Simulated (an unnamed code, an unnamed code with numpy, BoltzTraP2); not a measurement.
# LiTlCl2 (invented, alpha-NaFeO2 type): Seebeck coefficient, 900 K against p-type doping, fitted and tested on a withheld row

System: LiTlCl2 (invented, alpha-NaFeO2 type), 1 Li, 1 Tl and 2 Cl in the cell, space group R-3m. Cell as run: a = 7.432, b = 7.432, c = 7.432 Å, angles 30.1, 30.1, 30.1°, 4 atoms. From the study “Band extrema and thermoelectric coefficients of LiTlCl2 (invented, alpha-NaFeO2 type)”.

Method: DFT PBEsol, scalar-relativistic, plane waves, PAW (unnamed code). Settings shared by all rows: cutoff 420 eV. Semilocal functionals usually give gaps that are too small, and light masses that are too light along with them. Spin–orbit coupling is left out, which can shift and split bands of the heavier elements. The structure was built on a prototype and is not known to exist; its stability against other structures was not tested.

Boltzmann transport in rigid bands with a constant relaxation time, without phonon drag. Mean of the diagonal.

Computed values, one withheld:

```csv
p-type doping (cm⁻³),"Seebeck coefficient, 900 K (μV/K)"
1.000e17,860.5
1.000e18,662.2
3.000e18,?
1.000e19,464.5
3.000e19,371.6
1.000e20,273.7
3.000e20,195.0
1.000e21,137.5
```

**Question.** What Seebeck coefficient, 900 K should the row at p-type doping = 3.000e18 cm⁻³ hold? Fit a suitable law to the other rows.

**Law.** For a non-degenerate semiconductor the Seebeck coefficient moves by (k/e) ln 10 = 198 μV/K for each decade of carriers, a straight line in log10 n. Only rows with |S| over 200 μV/K (a picked bound, near the onset of degeneracy) and past any maximum of |S| are used. In symbols, S = c0 + c1 log10 n, with Seebeck coefficient, 900 K in μV/K.

**Fit.** Least squares on 5 rows: the means are 18.6954 for log10 n and 526.5 for the value; the sums about the means are Sxx = 5.76362 and Sxy = -1130.39. So c1 = Sxy/Sxx = -196.124 and c0 = 526.5 − c1 × 18.6954 = 4193.12.

```csv
p-type doping (cm⁻³),log10 n,computed,fit,computed − fit
1.000e17,17,860.5,859.01,1.49
1.000e18,18,662.2,662.89,-0.69
1.000e19,19,464.5,466.76,-2.26
3.000e19,19.477,371.6,373.21,-1.61
1.000e20,20,273.7,270.64,3.06
```

The slope is -196 μV/K a decade, 99 % of the non-degenerate 198.

**Prediction.** At p-type doping = 3.000e18 cm⁻³, log10 n = 18.477, so the law predicts 569.34 μV/K. The computed value is 567.7 μV/K, 1.64 below the prediction (0.3 % of it). The row lies between fitted rows, so this is an interpolation. The miss is about equal to the rms residual of the fit, 1.99.

Measured cost of this study's runs, whether or not they are used above (unnamed code, PBEsol, LiTlCl2, 4 atoms, cutoff 420 eV), all on 2 threads of Intel Xeon Platinum 8375C at 2.90GHz (Ice Lake), shared host:

| run | k-mesh | dense mesh | runs | wall time |
| --- | --- | --- | --- | --- |
| SCF | 6×6×6 | – | 1 | 1.6 s |
| cell relaxation | 6×6×6 | – | 1 | 11 s |
| cell relaxation | 9×9×9 | – | 2 | 11 to 13 s each |
| SCF, dense-mesh levels and bands, from a saved state | 9×9×9 | 18×18×18 | 1 | 19 s |
| SCF and states at listed k-points, from a saved state | 9×9×9 | – | 3 | 4 to 7.5 s each |

[Launcher and loader lines and one remark on files are left out of these logs.]

[Logs are printed without paths, hosts, clocks, repeated set-up lines and the standing remarks that a program may print on its own settings, such as how far it seeks lower states.]

[Hosts, paths, dates, database ids (printed as entryN), source tags and the programs' standing remarks are cut or masked in the printed files.]
